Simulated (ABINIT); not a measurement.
# GaI3 (Pm-3m): zone-centre phonons, part 3 of 3

Aim: the zone-centre modes of GaI3 (Pm-3m).

ABINIT 10.8.3; DFT LDA, scalar-relativistic, plane waves, HGH norm-conserving pseudopotentials.

So far. Step 4 (Relaxation): The volume changes by +0.3 % in this run and stands +2.3 % from the first cell. Step 6 (Linear response at Γ): The acoustic modes at Γ come out as far as 1.6 cm⁻¹ from zero, where they should vanish, a small numerical error. The lowest optical mode is imaginary, 72i cm⁻¹, an instability at this level and on this k mesh. The relaxed cell has a = 5.513 Å (conventional setting).

The structure was built from a prototype and need not be the compound's stable phase.

**7. Modes with the sum rule**

anaddb reads the merged derivatives and imposes the acoustic sum rule.

File anaddb.abi:

```
ddb_filepath "gamma_DDB"
output_file "anaddb.abo"
outdata_prefix "anaddb"
asr 1
chneut 1
enunit 2
eivec 1
nph1l 1
qph1l 0.0 0.0 0.0 1.0
```

File mrgddb.in:

```
gamma_DDB
merged
2
dfpt_gammao_DDB
gso_DDB
```

On the command line:

```
> mrgddb < mrgddb.in > mrgddb.log
> OMP_NUM_THREADS=1 anaddb anaddb.abi > anaddb.log
```

anaddb.abo, the main output file:

```text
-outvars_anaddb: echo values of input variables ----------------------

 Miscellaneous information :
      enunit         2
       eivec         1
         asr         1
 First list of wavevector (reduced coord.) :
       nph1l         1
       qph1l
                     0.00000000E+00  0.00000000E+00  0.00000000E+00    1.000E+00

================================================================================

 read the DDB information and perform some checks

  ==== Info on the Cryst% object ====
 Real(R)+Recip(G) space primitive vectors, cartesian coordinates (Bohr,Bohr^-1):
 R(1)= 10.4177627  0.0000000  0.0000000  G(1)=  0.0959899  0.0000000  0.0000000
 R(2)=  0.0000000 10.4177627  0.0000000  G(2)=  0.0000000  0.0959899  0.0000000
 R(3)=  0.0000000  0.0000000 10.4177627  G(3)=  0.0000000  0.0000000  0.0959899
 Unit cell volume ucvol=  1.1306375E+03 bohr^3
 Angles (23,13,12)=  9.00000000E+01  9.00000000E+01  9.00000000E+01 degrees
 Time-reversal symmetry is present
 Reduced atomic positions [iatom, xred, symbol]:
    1)    0.0000000  0.0000000  0.0000000  Ga
    2)    0.5000000  0.0000000  0.0000000   I
    3)    0.0000000  0.5000000  0.0000000   I
    4)    0.0000000  0.0000000  0.5000000   I

 DDB file with 3 blocks has been read.

================================================================================

 Treat the first list of vectors

  Phonon wavevector (reduced coordinates) :  0.00000  0.00000  0.00000
 Phonon energies in Hartree :
  -3.261606E-04 -3.261606E-04 -3.261606E-04 -8.031514E-05 -8.031514E-05
  -8.031514E-05  0.000000E+00  0.000000E+00  0.000000E+00  4.292207E-04
   4.292207E-04  4.292207E-04
 Phonon energies in meV     :
- -8.875283E+00 -8.875283E+00 -8.875283E+00 -2.185486E+00 -2.185486E+00
- -2.185486E+00  0.000000E+00  0.000000E+00  0.000000E+00  1.167969E+01
-  1.167969E+01  1.167969E+01
 Phonon frequencies in cm-1    :
- -7.158398E+01 -7.158398E+01 -7.158398E+01 -1.762714E+01 -1.762714E+01
- -1.762714E+01  0.000000E+00  0.000000E+00  0.000000E+00  9.420306E+01
-  9.420306E+01  9.420306E+01
 Phonon frequencies in Thz     :
- -2.146034E+00 -2.146034E+00 -2.146034E+00 -5.284483E-01 -5.284483E-01
- -5.284483E-01  0.000000E+00  0.000000E+00  0.000000E+00  2.824137E+00
-  2.824137E+00  2.824137E+00
 Phonon energies in Kelvin  :
- -1.029934E+02 -1.029934E+02 -1.029934E+02 -2.536152E+01 -2.536152E+01
- -2.536152E+01  0.000000E+00  0.000000E+00  0.000000E+00  1.355372E+02
-  1.355372E+02  1.355372E+02

 Eigendisplacements
 (will be given, for each mode : in cartesian coordinates
   for each atom the real part of the displacement vector,
   then the imaginary part of the displacement vector - absolute values smaller than 1.0d-7 are set to zero)
  Mode number    1   Energy   -3.261606E-04
 Attention : low frequency mode.
   (Could be unstable or acoustic mode)
-  1  0.00000000E+00  0.00000000E+00  2.35366807E-03
-     0.00000000E+00  0.00000000E+00  0.00000000E+00
-  2  0.00000000E+00  0.00000000E+00 -7.77879672E-04
-     0.00000000E+00  0.00000000E+00  0.00000000E+00
-  3  0.00000000E+00  0.00000000E+00 -7.77879672E-04
-     0.00000000E+00  0.00000000E+00  0.00000000E+00
-  4  0.00000000E+00  0.00000000E+00  2.62623059E-04
-     0.00000000E+00  0.00000000E+00  0.00000000E+00
  Mode number    2   Energy   -3.261606E-04
 Attention : low frequency mode.
   (Could be unstable or acoustic mode)
-  1  0.00000000E+00  2.35366807E-03  0.00000000E+00
-     0.00000000E+00  0.00000000E+00  0.00000000E+00
-  2  0.00000000E+00 -7.77879672E-04  0.00000000E+00
-     0.00000000E+00  0.00000000E+00  0.00000000E+00
-  3  0.00000000E+00  2.62623059E-04  0.00000000E+00
-     0.00000000E+00  0.00000000E+00  0.00000000E+00
-  4  0.00000000E+00 -7.77879672E-04  0.00000000E+00
-     0.00000000E+00  0.00000000E+00  0.00000000E+00
  Mode number    3   Energy   -3.261606E-04
 Attention : low frequency mode.
   (Could be unstable or acoustic mode)
-  1  2.35366807E-03  0.00000000E+00  0.00000000E+00
-     0.00000000E+00  0.00000000E+00  0.00000000E+00
-  2  2.62623059E-04  0.00000000E+00  0.00000000E+00
-     0.00000000E+00  0.00000000E+00  0.00000000E+00
-  3 -7.77879672E-04  0.00000000E+00  0.00000000E+00
-     0.00000000E+00  0.00000000E+00  0.00000000E+00
-  4 -7.77879672E-04  0.00000000E+00  0.00000000E+00
-     0.00000000E+00  0.00000000E+00  0.00000000E+00
  Mode number    4   Energy   -8.031514E-05
 Attention : low frequency mode.
   (Could be unstable or acoustic mode)
-  1  0.00000000E+00  0.00000000E+00  0.00000000E+00
-     0.00000000E+00  0.00000000E+00  0.00000000E+00
-  2  0.00000000E+00  0.00000000E+00  1.47016639E-03
-     0.00000000E+00  0.00000000E+00  0.00000000E+00
-  3  0.00000000E+00  0.00000000E+00 -1.47016639E-03
-     0.00000000E+00  0.00000000E+00  0.00000000E+00
-  4  0.00000000E+00  0.00000000E+00  0.00000000E+00
-     0.00000000E+00  0.00000000E+00  0.00000000E+00
  Mode number    5   Energy   -8.031514E-05
 Attention : low frequency mode.
   (Could be unstable or acoustic mode)
-  1  0.00000000E+00  0.00000000E+00  0.00000000E+00
-     0.00000000E+00  0.00000000E+00  0.00000000E+00
-  2  0.00000000E+00  1.47016639E-03  0.00000000E+00
-     0.00000000E+00  0.00000000E+00  0.00000000E+00
-  3  0.00000000E+00  0.00000000E+00  0.00000000E+00
-     0.00000000E+00  0.00000000E+00  0.00000000E+00
-  4  0.00000000E+00 -1.47016639E-03  0.00000000E+00
-     0.00000000E+00  0.00000000E+00  0.00000000E+00
  Mode number    6   Energy   -8.031514E-05
 Attention : low frequency mode.
   (Could be unstable or acoustic mode)
-  1  0.00000000E+00  0.00000000E+00  0.00000000E+00
-     0.00000000E+00  0.00000000E+00  0.00000000E+00
-  2  0.00000000E+00  0.00000000E+00  0.00000000E+00
-     0.00000000E+00  0.00000000E+00  0.00000000E+00
-  3  1.47016639E-03  0.00000000E+00  0.00000000E+00
-     0.00000000E+00  0.00000000E+00  0.00000000E+00
-  4 -1.47016639E-03  0.00000000E+00  0.00000000E+00
-     0.00000000E+00  0.00000000E+00  0.00000000E+00
  Mode number    7   Energy    0.000000E+00
 Attention : low frequency mode.
   (Could be unstable or acoustic mode)
-  1  0.00000000E+00  0.00000000E+00  1.10357836E-03
-     0.00000000E+00  0.00000000E+00  0.00000000E+00
-  2  0.00000000E+00  0.00000000E+00  1.10357849E-03
-     0.00000000E+00  0.00000000E+00  0.00000000E+00
-  3  0.00000000E+00  0.00000000E+00  1.10357849E-03
-     0.00000000E+00  0.00000000E+00  0.00000000E+00
-  4  0.00000000E+00  0.00000000E+00  1.10357836E-03
-     0.00000000E+00  0.00000000E+00  0.00000000E+00
  Mode number    8   Energy    0.000000E+00
 Attention : low frequency mode.
   (Could be unstable or acoustic mode)
-  1  0.00000000E+00  1.10357836E-03  0.00000000E+00
-     0.00000000E+00  0.00000000E+00  0.00000000E+00
-  2  0.00000000E+00  1.10357849E-03  0.00000000E+00
-     0.00000000E+00  0.00000000E+00  0.00000000E+00
-  3  0.00000000E+00  1.10357836E-03  0.00000000E+00
-     0.00000000E+00  0.00000000E+00  0.00000000E+00
-  4  0.00000000E+00  1.10357849E-03  0.00000000E+00
-     0.00000000E+00  0.00000000E+00  0.00000000E+00
  Mode number    9   Energy    0.000000E+00
 Attention : low frequency mode.
   (Could be unstable or acoustic mode)
-  1  1.10357836E-03  0.00000000E+00  0.00000000E+00
-     0.00000000E+00  0.00000000E+00  0.00000000E+00
-  2  1.10357836E-03  0.00000000E+00  0.00000000E+00
-     0.00000000E+00  0.00000000E+00  0.00000000E+00
-  3  1.10357849E-03  0.00000000E+00  0.00000000E+00
-     0.00000000E+00  0.00000000E+00  0.00000000E+00
-  4  1.10357849E-03  0.00000000E+00  0.00000000E+00
-     0.00000000E+00  0.00000000E+00  0.00000000E+00
  Mode number   10   Energy    4.292207E-04
-  1  0.00000000E+00  0.00000000E+00  1.05373243E-03
-     0.00000000E+00  0.00000000E+00  0.00000000E+00
-  2  0.00000000E+00  0.00000000E+00  5.81727562E-04
-     0.00000000E+00  0.00000000E+00  0.00000000E+00
-  3  0.00000000E+00  0.00000000E+00  5.81727562E-04
-     0.00000000E+00  0.00000000E+00  0.00000000E+00
-  4  0.00000000E+00  0.00000000E+00 -1.74238985E-03
-     0.00000000E+00  0.00000000E+00  0.00000000E+00
  Mode number   11   Energy    4.292207E-04
-  1  0.00000000E+00  1.05373243E-03  0.00000000E+00
-     0.00000000E+00  0.00000000E+00  0.00000000E+00
-  2  0.00000000E+00  5.81727562E-04  0.00000000E+00
-     0.00000000E+00  0.00000000E+00  0.00000000E+00
-  3  0.00000000E+00 -1.74238985E-03  0.00000000E+00
-     0.00000000E+00  0.00000000E+00  0.00000000E+00
-  4  0.00000000E+00  5.81727562E-04  0.00000000E+00
-     0.00000000E+00  0.00000000E+00  0.00000000E+00
  Mode number   12   Energy    4.292207E-04
-  1  1.05373243E-03  0.00000000E+00  0.00000000E+00
-     0.00000000E+00  0.00000000E+00  0.00000000E+00
-  2 -1.74238985E-03  0.00000000E+00  0.00000000E+00
-     0.00000000E+00  0.00000000E+00  0.00000000E+00
-  3  5.81727562E-04  0.00000000E+00  0.00000000E+00
-     0.00000000E+00  0.00000000E+00  0.00000000E+00
-  4  5.81727562E-04  0.00000000E+00  0.00000000E+00
-     0.00000000E+00  0.00000000E+00  0.00000000E+00

 Analysis of degeneracies and characters (maximum tolerance=1.00E-06 a.u.)
 For each vibration mode, or group of modes if degenerate,
 the characters are given for each symmetry operation (see the list in the log file).
 Symmetry characters of vibration mode #   1
       degenerate with vibration modes #   2 to    3
  3.0 -3.0 -1.0  1.0 -1.0  1.0 -1.0  1.0  1.0 -1.0 -1.0  1.0  1.0 -1.0 -1.0  1.0
  0.0 -0.0  0.0 -0.0 -0.0  0.0 -0.0  0.0  1.0 -1.0 -1.0  1.0 -1.0  1.0  1.0 -1.0
  0.0 -0.0 -0.0  0.0 -0.0  0.0  0.0 -0.0  1.0 -1.0  1.0 -1.0 -1.0  1.0 -1.0  1.0
 Symmetry characters of vibration mode #   4
       degenerate with vibration modes #   5 to    6
  3.0 -3.0 -1.0  1.0 -1.0  1.0 -1.0  1.0 -1.0  1.0  1.0 -1.0 -1.0  1.0  1.0 -1.0
  0.0 -0.0 -0.0  0.0 -0.0  0.0  0.0 -0.0 -1.0  1.0  1.0 -1.0  1.0 -1.0 -1.0  1.0
  0.0 -0.0 -0.0  0.0  0.0 -0.0 -0.0  0.0 -1.0  1.0 -1.0  1.0  1.0 -1.0  1.0 -1.0
 Symmetry characters of vibration mode #   7
       degenerate with vibration modes #   8 to    9
  3.0 -3.0 -1.0  1.0 -1.0  1.0 -1.0  1.0  1.0 -1.0 -1.0  1.0  1.0 -1.0 -1.0  1.0
 -0.0  0.0 -0.0  0.0  0.0 -0.0  0.0 -0.0  1.0 -1.0 -1.0  1.0 -1.0  1.0  1.0 -1.0
 -0.0  0.0  0.0 -0.0  0.0 -0.0 -0.0  0.0  1.0 -1.0  1.0 -1.0 -1.0  1.0 -1.0  1.0
 Symmetry characters of vibration mode #  10
       degenerate with vibration modes #  11 to   12
  3.0 -3.0 -1.0  1.0 -1.0  1.0 -1.0  1.0  1.0 -1.0 -1.0  1.0  1.0 -1.0 -1.0  1.0
  0.0 -0.0  0.0 -0.0 -0.0  0.0 -0.0  0.0  1.0 -1.0 -1.0  1.0 -1.0  1.0  1.0 -1.0
  0.0 -0.0 -0.0  0.0 -0.0  0.0  0.0 -0.0  1.0 -1.0  1.0 -1.0 -1.0  1.0 -1.0  1.0
-
```

Run time: 0.55 s. Hardware: 1 thread of Arm Neoverse N1, shared host.

Numbers from this step:

| Item | Value |
| --- | --- |
| highest optical zone-centre mode (no LO-TO term) | 94.2 cm⁻¹ |
| lowest optical zone-centre mode | -71.58 cm⁻¹ |

No LO-TO term; unit eigenvectors of the mass-weighted matrix, from anaddb's displacements. The modes at Γ (shares of kinetic energy by element, %) (negative means imaginary):

| mode | frequency (cm⁻¹) | symmetry | Ga % | I % |
| --- | --- | --- | --- | --- |
| 1 | -71.6 | T1u | 70 | 30 |
| 2 | -71.6 | T1u | 70 | 30 |
| 3 | -71.6 | T1u | 70 | 30 |
| 4 | -17.6 | T2u | 0 | 100 |
| 5 | -17.6 | T2u | 0 | 100 |
| 6 | -17.6 | T2u | 0 | 100 |
| 7 | 0.0 | acoustic | 15 | 85 |
| 8 | 0.0 | acoustic | 15 | 85 |
| 9 | 0.0 | acoustic | 15 | 85 |
| 10 | 94.2 | T1u | 14 | 86 |
| 11 | 94.2 | T1u | 14 | 86 |
| 12 | 94.2 | T1u | 14 | 86 |

Displacements in mode 2 (-71.6 cm⁻¹), the largest set to 1:
```
Ga1  0.00  1.00  0.00
I2   0.00 -0.33  0.00
I3   0.00  0.11  0.00
I4   0.00 -0.33  0.00
```

Displacements in mode 5 (-17.6 cm⁻¹), the largest set to 1:
```
Ga1  0.00  0.00  0.00
I2   0.00  1.00  0.00
I3   0.00  0.00  0.00
I4   0.00 -1.00  0.00
```

The rule moves no optical mode by more than 0.2 cm⁻¹.

**8. What came out**

| Property | Result |
| --- | --- |
| space group after relaxation | Pm-3m |
| volume per atom | 41.9 Å³ |
| highest optical zone-centre mode (no LO-TO term) | 94.2 cm⁻¹ |
| lowest optical zone-centre mode | -71.6 cm⁻¹ |
| imaginary optical modes at the zone centre (no q mesh in this session) | yes |

At the LDA level the optical modes of GaI3 (Pm-3m) at the zone centre run from 72i to 94 cm⁻¹, so the structure is a saddle point, with 6 modes beyond 10i cm⁻¹ there. These are harmonic frequencies at zero temperature: anharmonic shifts and linewidths and thermal expansion are left out. Spin-orbit coupling is left out, which can matter for the heavy elements here. The HGH files keep few electrons and have no core correction, which is cheap but rough for Ga. In a metal the frequencies hang on the k mesh and the smearing, most of all near Kohn anomalies. The structure is a hypothetical one, built on a prototype.

[Host names and launcher messages were left out of these logs when they were recorded.]

[Logs are printed without paths, hosts, clocks, repeated set-up lines and the standing remarks that a program may print on its own settings, such as how far it seeks lower states.]

[Hosts, paths, dates, database ids (printed as entryN), source tags and the programs' standing remarks are cut or masked in the printed files.]
